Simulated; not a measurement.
# Ag(111) / 4.5 Å / 3 layers Au(111) / 5.5 Å / Ag(111): current against voltage, part 2 of 2

How does Ag(111) / 4.5 Å / 3 layers Au(111) / 5.5 Å / Ag(111) conduct as the bias rises, and where does the voltage fall?

unnamed code; plane-wave DFT, PBE, PAW files; density and current solved under bias between two reservoirs (Landauer), atoms on ideal sites.

So far. Step 2 (With a voltage probe of 50 meV): The biased cycles converged, and the potential of a lead differs from one period to the next by at most 45 meV, within some hundredths of an eV as wanted.

## Step 3: Coherent transport alone

The probe is taken away, which leaves coherent transport: elastic scattering and the film's resonances stay, the loss of phase and energy in the film goes, and states bound in the film are filled by rule, by the side they lie on.

The input, input.yaml:

```yaml
crystal:
  lattice:
    - [2.8893797293, 0.0, 0.0]
    - [-1.4446898646, 2.5022762467, 0.0]
    - [0.0, 0.0, 75.8742246769]
  atoms:
    - { symbol: Ag, position: [0.0, 0.0, 0.0922579444] }
    - { symbol: Ag, position: [0.3333333333, 0.6666666667, 0.1233510947] }
    - { symbol: Ag, position: [0.6666666667, 0.3333333333, 0.1544442449] }
    - { symbol: Ag, position: [0.0, 0.0, 0.1855373952] }
    - { symbol: Ag, position: [0.3333333333, 0.6666666667, 0.2166305455] }
    - { symbol: Ag, position: [0.6666666667, 0.3333333333, 0.2477236958] }
    - { symbol: Ag, position: [0.0, 0.0, 0.278816846] }
    - { symbol: Ag, position: [0.3333333333, 0.6666666667, 0.3099099963] }
    - { symbol: Ag, position: [0.6666666667, 0.3333333333, 0.3410031466] }
    - { symbol: Ag, position: [0.0, 0.0, 0.3720962969] }
    - { symbol: Ag, position: [0.3333333333, 0.6666666667, 0.4031894471] }
    - { symbol: Au, position: [0.6666666667, 0.3333333333, 0.4624981257] }
    - { symbol: Au, position: [0.0, 0.0, 0.4934101468] }
    - { symbol: Au, position: [0.3333333333, 0.6666666667, 0.524322168] }
    - { symbol: Ag, position: [0.0, 0.0, 0.5968105529] }
    - { symbol: Ag, position: [0.3333333333, 0.6666666667, 0.6279037031] }
    - { symbol: Ag, position: [0.6666666667, 0.3333333333, 0.6589968534] }
    - { symbol: Ag, position: [0.0, 0.0, 0.6900900037] }
    - { symbol: Ag, position: [0.3333333333, 0.6666666667, 0.721183154] }
    - { symbol: Ag, position: [0.6666666667, 0.3333333333, 0.7522763042] }
    - { symbol: Ag, position: [0.0, 0.0, 0.7833694545] }
    - { symbol: Ag, position: [0.3333333333, 0.6666666667, 0.8144626048] }
    - { symbol: Ag, position: [0.6666666667, 0.3333333333, 0.8455557551] }
    - { symbol: Ag, position: [0.0, 0.0, 0.8766489053] }
    - { symbol: Ag, position: [0.3333333333, 0.6666666667, 0.9077420556] }
kpoints:
  mp_grid: { grid: [8, 8, 1] }
hamiltonian:
  xc: pbe
scf:
  occupations: { method: fermi_dirac, width: 0.1 }
  max_iter: 80
output:
  current_voltage:
    leads: [[4, 5], [18, 19]]
    bias: [0.5]
    kmesh: [14, 14]
    de: 0.036
    electrode_ends: [10, 14]
  write_potential: true
  write_density: true
  volumetric_format: npy
```

On the command line:

```
$ dft run input.yaml --threads 4 --pin off --max-ram 15360MiB --backend cpu --events-out ev --progress --plain --runs-dir out
```

Numbers of over 12 decimals in the logs are rounded to 6 here.

Log:

```text
[...]
Crystal: 25 atoms, lattice volume = 548.573 Å³
Basis set: ecut = 420 eV, 10729 PW (Γ)
Bands: 285, of which v1, the nominal top of the filled ones, is band 238 counted from 1 (237 counted from 0)
Symmetry: 6 space group operations
[...]
k-points: 10 of 64 (time reversal used)
[...]
SCF iter   1: F=—  HF=-206437.870086 eV  |F-HF|=—  |Δ(HF+E_count)|=         —  Δρ=2.96e-3  dr2=1.98e1  ethr=1.77e-3  ⟨swp⟩=5.2  Hψ=9600  notcnv=0  defer=237
[...]
SCF iter   9: F=-206437.805703 eV  HF=-206437.805703 eV  |F-HF|=5.39e-8  |Δ(HF+E_count)|=   4.02e-8  Δρ=1.99e-6  dr2=6.55e-8  ethr=2.11e-11  ⟨swp⟩=13.4  Hψ=12971  notcnv=0
SCF 1 converged in 9 iterations: F = -206437.805703 eV  dr2 = 6.55e-8
[...]
bias +0 V, iteration  1: dr2 5.55e-2 eV, mean Fermi level 12.7788 eV
bias +0 V, iteration  2: dr2 7.78e-3 eV, mean Fermi level 12.7746 eV
bias +0 V, iteration  3: dr2 4.12e-4 eV, mean Fermi level 12.7782 eV
bias +0 V, iteration  4: dr2 2.69e-5 eV, mean Fermi level 12.7780 eV
bias +0 V, iteration  5: dr2 1.57e-6 eV, mean Fermi level 12.7784 eV
bias +0 V, iteration  6: dr2 2.67e-7 eV, mean Fermi level 12.7785 eV
bias +0 V, iteration  7: dr2 6.64e-8 eV, mean Fermi level 12.7786 eV
bias +0.5 V, iteration  1: dr2 1.31e2 eV, mean Fermi level 12.7640 eV
bias +0.5 V, iteration  2: dr2 9.48e0 eV, mean Fermi level 12.7454 eV
bias +0.5 V, iteration  3: dr2 3.29e-1 eV, mean Fermi level 12.7520 eV
bias +0.5 V, iteration  4: dr2 7.76e-3 eV, mean Fermi level 12.7518 eV
bias +0.5 V, iteration  5: dr2 5.30e-5 eV, mean Fermi level 12.7512 eV
bias +0.5 V, iteration  6: dr2 5.30e-5 eV, mean Fermi level 12.7510 eV
bias +0.5 V, iteration  7: dr2 7.02e-6 eV, mean Fermi level 12.7511 eV
bias +0.5 V, iteration  8: dr2 1.42e-7 eV, mean Fermi level 12.7511 eV
bias +0.5 V, iteration  9: dr2 1.68e-8 eV, mean Fermi level 12.7511 eV
transmission: 100 of 984 steps passed
transmission: 198 of 984 steps passed
[...]
transmission: 984 of 984 steps passed
[...]
SCF converged after 9 iterations
Free energy (F): -206437.805703 eV
[...]
Internal energy: -206437.491438 eV  (E = F + TS)
E sigma→0 (E₀):  -206437.648570 eV
Entropy (-TS):   -0.314266 eV (-12.571 meV/atom)
Fermi energy:    12.769960 eV
[...]
--- Band table (eV; the first three rows and the last of 10) ---
  k-point 0: bands = [... 234 lower, 9.7763, 9.8454, 9.8454, 9.8461, 9.8461, 10.1858, 10.1858, 10.5878, ... 43 higher]
  k-point 1: bands = [... 234 lower, 9.8651, 9.8657, 10.1423, 10.1581, 10.1787, 10.3296, 10.7414, 10.7831, ... 43 higher]
  k-point 2: bands = [... 234 lower, 10.1638, 10.4705, 10.5028, 10.5944, 10.7686, 11.2319, 11.2396, 12.0517, ... 43 higher]
  k-point 9: bands = [... 234 lower, 15.2306, 15.2514, 15.2553, 15.4419, 15.4433, 15.6795, 15.6802, 15.9433, ... 43 higher]
--- Current–voltage curve ---
[...]
electrodes : end at 30.59 and 45.28 Å
  density    : 303 bands, filled at a thermal energy of 1.000e-1 eV; current at 300 K
[...]
At 0 V the conductance is 9.6204e-7 S, 1.3306e13 S/m².
  At 0.5 V, more electrons lie in bound states, which couple to no lead and are filled by their side, than have moved since 0 V: before a thin film that holds them the field can be low. See output.current_voltage.electrode_ends.
```

It took 4.8 min on 4 threads of Arm Neoverse V2, shared host; peak memory 3.9 GiB.

Numbers from this step:

```yaml
conductance_at_0_v: 1.33e13 S/m²
conductance_at_0_v_per_cell: 0.01242 G₀
current_at_0p5_v: 5.57e-7 A
voltage_drop_at_0p5_v: 0.4919 V
i_v_at_the_lowest_positive_bias_per_cell: 0.01438 G₀
```

Cell area 7.230 Å². Current through one cell, I against bias:

```
bias (V)  current through one cell, I (μA)
   0.000                                 0
   0.500                             0.557
```

Curves for up to five of the biases; the window between the two Fermi levels is ±V/2. The transmission per spin, zone mean by energy, zero at the mean Fermi level; read off at these points:

| energy (eV) | 0 V | 0.5 V |
| --- | --- | --- |
| -0.540 | - | 0.00623 |
| -0.504 | - | 0.00561 |
| -0.468 | - | 0.00558 |
| -0.432 | - | 0.00617 |
| -0.396 | - | 0.00773 |
| -0.360 | - | 0.0113 |
| -0.324 | - | 0.0190 |
| -0.288 | 0.0171 | 0.0308 |
| -0.252 | 0.0153 | 0.0344 |
| -0.216 | 0.0104 | 0.0214 |
| -0.180 | 0.00804 | 0.0221 |
| -0.144 | 0.00862 | 0.0169 |
| -0.108 | 0.00717 | 0.0141 |
| -0.072 | 0.00728 | 0.0186 |
| -0.036 | 0.00831 | 0.0159 |
| 0.000 | 0.0106 | 0.0103 |
| 0.036 | 0.0156 | 0.00749 |
| 0.072 | 0.0222 | 0.00699 |
| 0.108 | 0.0251 | 0.00661 |
| 0.144 | 0.0312 | 0.00615 |
| 0.180 | 0.0206 | 0.00721 |
| 0.216 | 0.0120 | 0.0100 |
| 0.252 | 0.00862 | 0.0181 |
| 0.288 | 0.00754 | 0.0251 |
| 0.324 | - | 0.0292 |
| 0.360 | - | 0.0356 |
| 0.396 | - | 0.0235 |
| 0.432 | - | 0.0140 |
| 0.468 | - | 0.00998 |
| 0.504 | - | 0.00752 |
| 0.540 | - | 0.00800 |

Open channels of the leads at 0 V, zone mean against energy, zero at the Fermi level:

| energy (eV) | channels left | channels right |
| --- | --- | --- |
| -0.288 | 0.842 | 0.842 |
| -0.252 | 0.842 | 0.842 |
| -0.216 | 0.842 | 0.842 |
| -0.180 | 0.842 | 0.842 |
| -0.144 | 0.842 | 0.842 |
| -0.108 | 0.842 | 0.842 |
| -0.072 | 0.842 | 0.842 |
| -0.036 | 0.842 | 0.842 |
| 0.000 | 0.842 | 0.842 |
| 0.036 | 0.842 | 0.842 |
| 0.072 | 0.811 | 0.811 |
| 0.108 | 0.811 | 0.811 |
| 0.144 | 0.811 | 0.811 |
| 0.180 | 0.811 | 0.811 |
| 0.216 | 0.811 | 0.811 |
| 0.252 | 0.811 | 0.811 |
| 0.288 | 0.811 | 0.811 |

The Hartree potential energy less that at 0 V, planar mean, 0.5 V by z:

```csv
z (Å),"Hartree potential energy less that at 0 V, planar mean, 0.5 V (eV)"
0.0,-0.0298
2.5,0.0863
5.0,0.197
7.5,0.222
10.0,0.222
12.5,0.221
15.0,0.221
17.5,0.219
20.0,0.218
22.5,0.218
25.0,0.218
27.5,0.220
30.0,0.218
32.5,0.197
35.0,0.204
37.5,0.214
40.0,0.200
42.5,-0.0287
45.0,-0.269
47.5,-0.276
50.0,-0.272
52.5,-0.274
55.0,-0.274
57.5,-0.274
60.0,-0.276
62.5,-0.276
65.0,-0.276
67.5,-0.277
70.0,-0.274
72.5,-0.186
75.0,-0.0703
```

The conductance at 0 V is 1.3e13 S/m², 13 % under the 1.5e13 S/m² of the last finished run.

## Step 4: Outcome

| Quantity | Value |
| --- | --- |
| conductance at 0 V, with the probe | 1.5e13 S/m² |
| current density at 0.5 V, with the probe | 7.72e12 A/m² |
| voltage drop at 0.5 V, with the probe | 0.491 V |

With the voltage probe the junction passes 7.7e12 A/m² at 0.5 V and has a conductance of 1.5e13 S/m² at 0 V. With 0.014 G0 per surface cell the junction is in the tunnelling regime. 98.3 % of the bias falls between the cuts in the two leads at 0.5 V, the rest at the reservoirs. On every other k-point the current with the probe differs by up to 8.7 % (at 0.5 V), a sign, though no proof, that the mesh serves. On every other k-point the current without the probe differs by up to 15 % (at 0.5 V), so the mesh isn't converged. With the voltage probe the current at 0.5 V is 1.00 times that of coherent transport alone, a difference no larger than the currents' own change on the half mesh. Spin-orbit coupling is left out, which matters for Au.

[Logs are printed without paths, hosts, clocks, repeated set-up lines and the standing remarks that a program may print on its own settings, such as how far it seeks lower states.]

[Hosts, paths, dates, database ids (printed as entryN), source tags and the programs' standing remarks are cut or masked in the printed files.]
